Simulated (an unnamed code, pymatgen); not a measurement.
**Powder indexing, worked**

Radiation: Cu Kα (mean) X-rays, λ = 1.54184 Å. One phase. Its formula is TiRuSe2S2. Its calculated density is 5.57 g/cm³.

The pattern is calculated, not measured: kinematic powder X-ray diffraction, neutral independent atoms without anomalous dispersion, Lorentz-polarisation factor of an unpolarised beam without monochromator (pymatgen; isotropic B of 0.65 Å² (Ru), 0.66 Å² (Se), 0.91 Å² (Ti) and 0.93 Å² (S)). Listed are lines of intensity 1 or more between 5° and 55°.

2θ in degrees (relative intensity): 15.106 (58), 15.960 (29), 21.558 (20), 22.520 (1.3), 26.252 (1.1), 30.424 (7.2), 30.483 (2.8), 30.873 (1.8), 34.855 (100), 35.160 (48), 40.656 (11), 42.041 (4.8), 43.416 (35), 43.931 (10), 44.456 (19), 45.428 (6.2), 45.973 (15), 46.449 (7.3), 50.133 (3.6), 54.026 (14)

**Task.** Index the lines, give the cell and say what the absences tell of the space group.

A cell with monoclinic axes accounts for every line: 1/d² = h²a*² + k²b*² + l²c*² + 2hl a*c* cos β*. Least squares over the listed lines gives a*² = 0.032431, b*² = 0.086776, c*² = 0.029071 and 2a*c* cos β* = 0.002649 Å⁻².

| 2θ (°) | 1/d² obs | hkl | 1/d² calc |
| --- | --- | --- | --- |
| 15.106 | 0.02907 | 001 | 0.02907 |
| 15.960 | 0.03243 | 100 | 0.03243 |
| 21.558 | 0.05885 | 1 0 -1 | 0.05885 |
| 22.520 | 0.06415 | 101 | 0.06415 |
| 26.252 | 0.08677 | 010 | 0.08678 |
| 30.424 | 0.11585 | 011 | 0.11585 |
| 30.483 | 0.11628 | 002 | 0.11629 |
| 30.873 | 0.11921 | 110 | 0.11921 |
| 34.855 | 0.15093 | 111 | 0.15093 |
| 35.160 | 0.15350 | 2 0 -1 | 0.15350 |
| 40.656 | 0.20306 | 012 | 0.20306 |
| 42.041 | 0.21650 | 210 | 0.21650 |
| 43.416 | 0.23019 | 1 1 -2 | 0.23020 |
| 43.931 | 0.23542 | 2 0 -2 | 0.23541 |
| 44.456 | 0.24079 | 112 | 0.24079 |
| 45.428 | 0.25087 | 211 | 0.25087 |
| 45.973 | 0.25660 | 202 | 0.25660 |
| 46.449 | 0.26164 | 003 | 0.26164 |
| 50.133 | 0.30202 | 103 | 0.30202 |
| 54.026 | 0.34711 | 020 | 0.34710 |

Cell: a = 5.5581 Å, b = 3.3947 Å, c = 5.8704 Å, β = 92.47°; volume 110.7 Å³. Other choices of a and c in the same plane describe the same lattice.

In the true structure no condition holds for general hkl: the lattice is primitive. The space group sets no further condition on zones or rows. Absences alone leave P2, Pm and P2/m; intensities must choose among them.

Z = ρV/(1.6605 M) = 5.57 × 110.7/(1.6605 × 370.99) = 1.00, so Z = 1.

Structure used (TiRuSe2S2, P2/m (no. 10)):

```
site  atom       x    y       z
  1e    Ru     1/2  1/2       0
  2m    Se  0.3331    0  0.7282
  1a    Ti       0    0       0
  2n     S  0.8279  1/2  0.7531
```

The structure is made up (other elements in a known structure type) and was relaxed with DFT (PBEsol) in that symmetry; it need not be stable.

Run times and hardware (TiRuSe2S2), all on 4 threads of Arm Neoverse V1, shared host:

| program | run | level | atoms | k-mesh | cutoff | wall time |
| --- | --- | --- | --- | --- | --- | --- |
| pymatgen | X-ray powder pattern | – | – | – | – | 1.8 s |
| unnamed code | cell relaxation | PBEsol | 6 | 5×8×5 | 420 eV | 47 s |

[Logs are printed without paths, hosts, clocks, repeated set-up lines and the standing remarks that a program may print on its own settings, such as how far it seeks lower states.]

[A formula made up here can match a known compound.]
